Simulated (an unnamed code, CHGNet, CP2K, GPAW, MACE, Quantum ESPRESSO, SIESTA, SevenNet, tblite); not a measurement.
## Quantum ESPRESSO runs on the unslipped end of a generalised stacking fault on (110) of a KCl-RbCl solid solution (80 atoms)

How do the settings of Quantum ESPRESSO change the result for the unslipped end of a generalised stacking fault on (110) of a KCl-RbCl solid solution (80 atoms)? A plane-wave run serves as the yardstick.

Main program and level: Quantum ESPRESSO 7.5; the method is named at each step.

### Step 1. Set-up

The cell holds 80 atoms: 13 Rb, 40 Cl and 27 K. Cell: a = 7.339 Å, b = 10.379 Å, c = 26.049 Å, α = 90.0°, β = 90.0°, γ = 90.0°. CsCl-type KCl lattice (a = 3.6697 Å, the value set for the mixture), cell with z along [110], 2 x 2 x 5 periods; the third cell vector is tilted by 0.000 of [001] and lengthened by 0.1 Å, so the stacking has no slip; displaced by a Gaussian of 0.01 Å; 13 of 40 K sites given to Rb at random (lattice constant by Vegard's rule between KCl and RbCl). Then every atom was moved at random, 0.03 Å r.m.s. a Cartesian component. The structure's axis is c.

The yardstick, on the same geometry:

```
method                                           : Kohn-Sham DFT, PBE, PAW, plane waves (unnamed code); cutoff 420 eV, Γ point, fermi-dirac smearing of 0.05 eV; PAW set soft_2
r.m.s. force component                           : 0.1321 eV/Å
longest force                                    : 0.5322 eV/Å
pressure                                         : 5.497 GPa
gap (highest filled to lowest empty level) : 5.507 eV
SCF cycles                                       : 7
time                                             : 34 s on 4 threads of Arm Neoverse V1, shared host
CPU time                                         : 2.2 min
```

### Step 2. PBE, sssp-1.3.0-efficiency, 45/360 Ry

Method: Kohn-Sham DFT, PBE, SSSP efficiency 1.3.0 pseudopotentials, plane waves.

The input, pw.in:

```
&control
  calculation = 'scf'
  pseudo_dir = './pseudo'
  outdir = './tmp'
  disk_io = 'none'
  tprnfor = .true.
  tstress = .true.
/
&system
  ibrav = 0
  nat = 80
  ntyp = 3
  ecutwfc = 45
  ecutrho = 360
  nosym = .true.
  occupations = 'smearing'
  smearing = 'fd'
  degauss = 0.003675
/
&electrons
  conv_thr = 4.0e-07
  electron_maxstep = 100
  mixing_beta = 0.2
  mixing_mode = 'local-TF'
  diagonalization = 'david'
/
ATOMIC_SPECIES
Rb 85.468 Rb.upf
Cl 35.450 Cl.upf
K 39.098 K.upf
CELL_PARAMETERS angstrom
7.33940 0.00000 0.00000
0.00000 10.37948 0.00000
0.00000 0.00000 26.04870
ATOMIC_POSITIONS crystal
Rb 0.00891 0.00144 0.99525
Cl 0.25029 0.00235 0.09832
K 0.49689 0.00234 0.99422
Cl 0.75422 0.99896 0.10024
K 0.99751 0.50130 0.99457
Cl 0.24407 0.49724 0.09801
K 0.48678 0.50033 0.99545
Cl 0.75187 0.49703 0.09887
K 0.99884 0.24820 0.09803
Cl 0.25577 0.24764 0.19917
Rb 0.50178 0.24933 0.10085
Cl 0.74989 0.24531 0.19777
K 0.99555 0.99889 0.19860
Cl 0.24929 0.00519 0.29729
Rb 0.50289 0.00145 0.19986
Cl 0.74616 0.99932 0.29859
K 0.00265 0.74623 0.10231
Cl 0.24690 0.75187 0.20035
K 0.50055 0.75703 0.09943
Cl 0.75402 0.75407 0.19954
K 0.99892 0.50560 0.19889
Cl 0.25327 0.50217 0.29930
K 0.49982 0.50413 0.19785
Cl 0.75661 0.50121 0.30148
K 0.99768 0.24435 0.30212
Cl 0.25364 0.25515 0.39737
K 0.50938 0.25197 0.29976
Cl 0.74559 0.25389 0.39940
Rb 0.99541 0.99539 0.39800
Cl 0.25389 0.00687 0.49807
Rb 0.49225 0.00199 0.39857
Cl 0.75003 0.99776 0.49759
K 0.99552 0.75258 0.29833
Cl 0.23855 0.75122 0.39851
Rb 0.50346 0.74355 0.29953
Cl 0.75308 0.75197 0.39739
K 0.00588 0.50267 0.39928
Cl 0.24399 0.50208 0.49646
K 0.50597 0.49787 0.39910
Cl 0.74518 0.49618 0.49619
Rb 0.99406 0.24918 0.49824
Cl 0.25482 0.24756 0.59815
K 0.49778 0.25455 0.49664
Cl 0.74950 0.25355 0.59647
K 0.00661 0.99113 0.59758
Cl 0.25074 0.00183 0.69787
K 0.49420 0.00427 0.59727
Cl 0.75111 0.99972 0.69737
K 0.99476 0.74883 0.49836
Cl 0.25485 0.75021 0.59693
K 0.50106 0.75081 0.49869
Cl 0.75289 0.75006 0.59904
K 0.99473 0.49591 0.59630
Cl 0.24807 0.49776 0.69521
Rb 0.50280 0.49942 0.59634
Cl 0.75693 0.50166 0.69697
[... 20 atom lines left out ...]
K 0.99608 0.75138 0.89555
Cl 0.25071 0.75200 0.99531
Rb 0.50573 0.74768 0.89505
Cl 0.75102 0.74888 0.99293
K_POINTS gamma
```

Run with:

```console
> OMP_NUM_THREADS=1 mpirun -np 4 pw.x -in pw.in > output.txt
```

Log:

```text
Program PWSCF
     gamma-point specific algorithms are used
     one sub-group per band group will be used
     scalapack distributed-memory algorithm (size of sub-group:  2*  2 procs)
     Parallelization info
     sticks:   dense  smooth     PW     G-vecs:    dense   smooth      PW
     Min        1947     973    241               386160   136575   17069
     Max        1950     976    246               386174   136584   17072
     Sum        7793    3901    973              1544661   546327   68281
     bravais-lattice index     =            0
     lattice parameter (alat)  =      13.8695  a.u.
     unit-cell volume          =   13391.1788 (a.u.)^3
     number of atoms/cell      =           80
     number of atomic types    =            3
     number of electrons       =       640.00
     number of Kohn-Sham states=          384
     kinetic-energy cutoff     =      45.0000  Ry
     charge density cutoff     =     360.0000  Ry
     scf convergence threshold =      4.0E-07
     mixing beta               =       0.2000
     number of iterations used =            8  local-TF  mixing
     Exchange-correlation= SLA  PW   PBX  PBC
                           (   1   4   3   4   0   0   0)
     crystal axes: (cart. coord. in units of alat)
               a(1) = (   1.000000   0.000000   0.000000 )
               a(2) = (   0.000000   1.414214   0.000000 )
               a(3) = (   0.000000   0.000000   3.549159 )
     reciprocal axes: (cart. coord. in units 2 pi/alat)
               b(1) = (  1.000000  0.000000  0.000000 )
               b(2) = (  0.000000  0.707107  0.000000 )
               b(3) = (  0.000000  0.000000  0.281757 )
     PseudoPot. # 1 for Rb:
     Pseudo is Norm-conserving, Zval =  9.0
     PseudoPot. # 2 for Cl:
     Pseudo is Ultrasoft + core correction, Zval =  7.0
     PseudoPot. # 3 for K :
     Pseudo is Projector augmented-wave + core cor, Zval =  9.0
     atomic species   valence    mass     pseudopotential
     Rb                9.00    85.46800     Rb( 1.00)
     Cl                7.00    35.45000     Cl( 1.00)
     K                 9.00    39.09800     K ( 1.00)
     No symmetry found
   Cartesian axes
     number of k points=     1  Fermi-Dirac smearing, width (Ry)=  0.0037
                       cart. coord. in units 2pi/alat
        k(    1) = (   0.0000000   0.0000000   0.0000000), wk =   2.0000000
     Dense  grid:   772331 G-vectors     FFT dimensions: (  90, 120, 300)
     Smooth grid:   273164 G-vectors     FFT dimensions: (  60,  90, 216)
     Check: negative core charge=   -0.000001
     Initial potential from superposition of free atoms
     starting charge     639.1693, renormalised to     640.0000
     negative rho (up, down):  5.924E-01 0.000E+00
     Starting wfcs are  441 randomized atomic wfcs
     Self-consistent Calculation
     iteration #  1     ecut=    45.00 Ry     beta= 0.20
     Threshold (ethr) on eigenvalues was too large:
     Diagonalizing with lowered threshold
     negative rho (up, down):  6.084E-01 0.000E+00
     total energy              =   -5030.07405218 Ry
     estimated scf accuracy    <       2.71191995 Ry
     iteration #  2     ecut=    45.00 Ry     beta= 0.20
     negative rho (up, down):  6.763E-01 0.000E+00
     total energy              =   -5029.10924016 Ry
     estimated scf accuracy    <       2.01810561 Ry
     iteration #  3     ecut=    45.00 Ry     beta= 0.20
     negative rho (up, down):  6.021E-01 0.000E+00
     total energy              =   -5029.39032029 Ry
     estimated scf accuracy    <       0.14409943 Ry
     iteration #  4     ecut=    45.00 Ry     beta= 0.20
     negative rho (up, down):  5.244E-01 0.000E+00
     total energy              =   -5029.39419307 Ry
     estimated scf accuracy    <       0.09006231 Ry
     iteration #  5     ecut=    45.00 Ry     beta= 0.20
     negative rho (up, down):  5.417E-01 0.000E+00
     total energy              =   -5029.40953431 Ry
     estimated scf accuracy    <       0.00533191 Ry
     iteration #  6     ecut=    45.00 Ry     beta= 0.20
[...]
total energy              =   -5029.41038027 Ry
     estimated scf accuracy    <       0.00216431 Ry
[...]
total energy              =   -5029.41026068 Ry
[...]
iteration # 26     ecut=    45.00 Ry     beta= 0.20
[...]
total energy              =   -5029.41026072 Ry
     estimated scf accuracy    <       0.00000184 Ry
     iteration # 27     ecut=    45.00 Ry     beta= 0.20
[...]
total energy              =   -5029.41026001 Ry
     estimated scf accuracy    <       0.00000095 Ry
     iteration # 28     ecut=    45.00 Ry     beta= 0.20
     negative rho (up, down):  5.788E-01 0.000E+00
     End of self-consistent calculation
          k = 0.0000 0.0000 0.0000 ( 34141 PWs)   bands (ev):
   -24.2703 -24.2494 -24.2341 -24.2055 -24.1928 -24.1845 -24.1677 -24.1557
   -24.1420 -24.1342 -24.1257 -24.1184 -24.1166 -24.1122 -24.0999 -24.0961
   -24.0877 -24.0871 -24.0798 -24.0651 -24.0621 -24.0595 -24.0456 -24.0364
   -24.0305 -24.0041 -23.9998 -20.5740 -20.5596 -20.5162 -20.4896 -20.4733
   -20.4645 -20.4480 -20.4475 -20.4147 -20.4121 -20.3981 -20.3930 -20.3662
    -9.3133  -9.3064  -9.2908  -9.2721  -9.2502  -9.2096  -9.1988  -9.1907
[...]
11.3324  11.4529  11.4634  11.4919  11.5038  11.5155  11.5247  11.5450
    11.5513  11.5734  11.5838  11.5952  11.6273  11.6361  11.6831  11.6934
    11.7380  11.7491  11.7748  11.8454  11.8616  11.8786  11.8887  11.9003
     the Fermi energy is     7.7540 ev
!    total energy              =   -5029.41025953 Ry
     estimated scf accuracy    <       0.00000035 Ry
     smearing contrib. (-TS)   =      -0.00000000 Ry
     internal energy E=F+TS    =   -5029.41025953 Ry
     The total energy is F=E-TS. E is the sum of the following terms:
     one-electron contribution =    -629.40699178 Ry
     hartree contribution      =     585.47617416 Ry
     xc contribution           =    -785.72218977 Ry
     ewald contribution        =   -2703.42593367 Ry
     one-center paw contrib.   =   -1496.33131848 Ry
     convergence has been achieved in  28 iterations
     negative rho (up, down):  5.788E-01 0.000E+00
     Forces acting on atoms (cartesian axes, Ry/au):
     atom    1 type  1   force =    -0.00789337   -0.00185813    0.00428511
     atom    2 type  2   force =    -0.00281471   -0.00749183   -0.00280795
     atom    3 type  3   force =     0.00464886   -0.00070351    0.00340921
     atom    4 type  2   force =     0.00274724   -0.00693343   -0.00935444
     atom    5 type  3   force =    -0.00172981   -0.00008929    0.00562970
     atom    6 type  2   force =     0.00116800    0.00846337   -0.00032769
[...]
atom   78 type  2   force =     0.00083344   -0.00705834    0.00868030
     atom   79 type  1   force =    -0.00649014    0.00074126    0.00208194
     atom   80 type  2   force =    -0.00012441   -0.00227365    0.01571879
     Total force =     0.080079     Total SCF correction =     0.000996
     Computing stress (Cartesian axis) and pressure
     negative rho (up, down):  5.788E-01 0.000E+00
          total   stress  (Ry/bohr**3)                   (kbar)     P=       53.86
   0.00047690   0.00000025   0.00000154           70.15        0.04        0.23
   0.00000025   0.00032389  -0.00000047            0.04       47.65       -0.07
   0.00000154  -0.00000047   0.00029758            0.23       -0.07       43.78
     Message from routine punch:
     Nothing written, as per user request (disk_io='none')
```

Banners, paths, timers and routine set-up lines are dropped from the logs unmarked, and long logs keep their key lines alone; longer cuts are marked.

Compared with the plane-wave run:

| Quantity | Value |
| --- | --- |
| r.m.s. force component | 0.1329 eV/Å |
| r.m.s. difference of force components | 1.193 meV/Å |
| longest difference of force vectors | 4.299 meV/Å |
| force difference over r.m.s. force | 0.9026 % |
| slope of forces against the reference's | 1.006 |
| correlation of force components | 1 |
| gap (highest filled to lowest empty level) | 5.506 eV |
| gap difference | -0.0012 eV |
| pressure | 5.386 GPa |
| pressure difference | -0.1114 GPa |

Length of the force difference by element (eV/Å):

```tsv
element	atoms	mean	most
Cl	40	0.0026	0.0043
K	27	0.0011	0.0021
Rb	13	0.0011	0.0023
```

Levels nearest the highest filled one (eV from it): -0.19, -0.17, -0.16, -0.15, -0.14, -0.11, -0.11, -0.08, -0.08, -0.07, -0.06, 0.00, 5.51, 5.98, 6.08, 6.16, 6.17, 6.19, 6.25, 6.29, 6.33, 6.34, 6.43, 6.50.

Local excerpt of 9 atoms (numbers count through the whole input) about Cl12, which bears the longest force; x, y, z are measured from there.

```tsv
atom	x	y	z	distance (Å)	bonds	Fx	Fy	Fz (eV/Å)
Cl12	0.00	0.00	0.00	0.00	8	0.325	0.332	0.266
Rb11	-1.82	0.04	-2.52	3.11	8	-0.031	0.015	-0.291
Rb15	-1.81	-2.53	0.05	3.11	8	-0.135	-0.062	-0.063
K13	1.80	-2.56	0.02	3.13	8	0.133	0.123	0.012
K9	1.83	0.03	-2.60	3.18	8	0.029	0.037	-0.008
K27	-1.77	0.07	2.66	3.19	8	-0.138	0.045	-0.112
K23	-1.84	2.69	0.00	3.25	8	-0.008	-0.104	0.027
K21	1.83	2.70	0.03	3.26	8	0.033	-0.234	0.066
K25	1.82	-0.01	2.72	3.27	8	0.087	0.150	-0.196
```

Forces lie 0.90 % from the reference's.

### Step 3. PBE, gbrv-1.5, 40/200 Ry

Method: Kohn-Sham DFT, PBE, GBRV 1.5 ultrasoft pseudopotentials, plane waves.

The pseudopotential files are exchanged too: ./pseudo now holds the set gbrv-pbe-1.5.

pw.in, as its differences from that of step 2:

```diff
@@ -12,4 +12,4 @@
   ntyp = 3
-  ecutwfc = 45
-  ecutrho = 360
+  ecutwfc = 40
+  ecutrho = 200
   nosym = .true.
```

Log:

```text
[banner, memory and clock lines left out]
Program PWSCF
     gamma-point specific algorithms are used
     one sub-group per band group will be used
     bravais-lattice index     =            0
[... lines left out ...]
     total energy              =   -3573.15246511 Ry
[... lines left out ...]
     total energy              =   -3571.04560186 Ry
[... lines left out ...]
     total energy              =   -3571.76313773 Ry
[... lines left out ...]
     c_bands:  3 eigenvalues not converged
[... lines left out ...]
     total energy              =   -3571.83733750 Ry
[... lines left out ...]
     total energy              =   -3571.83733766 Ry
[... lines left out ...]
     the Fermi energy is     7.7919 ev
!    total energy              =   -3571.83733759 Ry
[... lines left out ...]
     internal energy E=F+TS    =   -3571.83733759 Ry
     The total energy is F=E-TS. E is the sum of the following terms:
     one-electron contribution =    -649.08817050 Ry
     hartree contribution      =     580.01512053 Ry
     xc contribution           =    -799.33835394 Ry
     ewald contribution        =   -2703.42593367 Ry
     convergence has been achieved in  29 iterations
     negative rho (up, down):  1.524E+00 0.000E+00
     Forces acting on atoms (cartesian axes, Ry/au):
     atom    1 type  1   force =    -0.00785493   -0.00185693    0.00429627
     atom    2 type  2   force =    -0.00275425   -0.00741744   -0.00284015
     atom    3 type  3   force =     0.00466231   -0.00070004    0.00353039
[...]
atom   79 type  1   force =    -0.00644910    0.00073514    0.00211272
     atom   80 type  2   force =    -0.00013816   -0.00221101    0.01564205
     Total force =     0.079502     Total SCF correction =     0.001352
     Computing stress (Cartesian axis) and pressure
     negative rho (up, down):  1.524E+00 0.000E+00
          total   stress  (Ry/bohr**3)                   (kbar)     P=       49.31
   0.00044551   0.00000025   0.00000153           65.54        0.04        0.22
   0.00000025   0.00029325  -0.00000047            0.04       43.14       -0.07
   0.00000153  -0.00000047   0.00026687            0.22       -0.07       39.26
     Message from routine punch:
     Nothing written, as per user request (disk_io='none')
```

Hardware: 4 MPI ranks.

Numbers from this run, and their distance from the reference:

```
r.m.s. force component                           : 0.132 eV/Å
r.m.s. difference of force components            : 1.137 meV/Å
longest difference of force vectors              : 4.825 meV/Å
force difference over r.m.s. force               : 0.861 %
slope of forces against the reference's          : 0.9987
correlation of force components                  : 1
gap (highest filled to lowest empty level) : 5.506 eV
gap difference                                   : -0.0014 eV
pressure                                         : 4.931 GPa
pressure difference                              : -0.5661 GPa
```

Against the first run (0.90 %), the force difference from the reference is 0.86 %.

### Step 4. Side by side

Differences are against the plane-wave reference, forces as r.m.s. over components; share is that over the reference's r.m.s. force, slope the least-squares factor from reference forces to these. Total energies of different programs have different zeros and aren't compared.

```tsv
run	Δ force, r.m.s. (meV/Å)	share (%)	slope	Δ pressure (GPa)	Δ gap (eV)	cores	CPU time	memory (GiB)
reference	-	-	-	-	-	4	2.2 min	2.4
QE PBE, sssp-1.3.0-efficiency, 45/360 Ry	1.19	0.903	1.006	-0.111	-0.0012	4	-	-
QE PBE, gbrv-1.5, 40/200 Ry	1.14	0.861	0.999	-0.566	-0.0014	4	-	-
```

CPU time is summed over cores on a shared host, where runs went side by side, so it is rough.

### Step 5. Summary of results

```
nearest in forces : QE PBE, gbrv-1.5, 40/200 Ry, 0.86 %
```

**Reading.** PBE on plane waves or a grid with other potentials, cutoffs or grids differs from the reference by 0.86 % (QE PBE, gbrv-1.5, 40/200 Ry) to 0.90 % (QE PBE, sssp-1.3.0-efficiency, 45/360 Ry) of the r.m.s. force; this holds the reference's own error, so differences of a few per cent don't tell which side is nearer the exact PBE result (QE's 45 Ry are 612 eV, against the reference's 420 eV). PBE gaps agree with the reference's 5.51 eV within 0.002 eV. These are spacings on the run's k-points, which needn't hold the band edges. The host structure and its lattice constant were typed by rule, without a check against the phase diagram. The reference's pressure of 5.5 GPa says that the cell would expand at this level of theory. The electronic-structure runs sample only Γ, in a cell whose shortest periodic width is 7 Å.

[Also dropped from logs without a mark: logging warnings of Python, and SIESTA's first energy breakdown and zero terms.]

[Logs are printed without paths, hosts, clocks, repeated set-up lines and the standing remarks that a program may print on its own settings, such as how far it seeks lower states.]

[Hosts, paths, dates, database ids (printed as entryN), source tags and the programs' standing remarks are cut or masked in the printed files.]
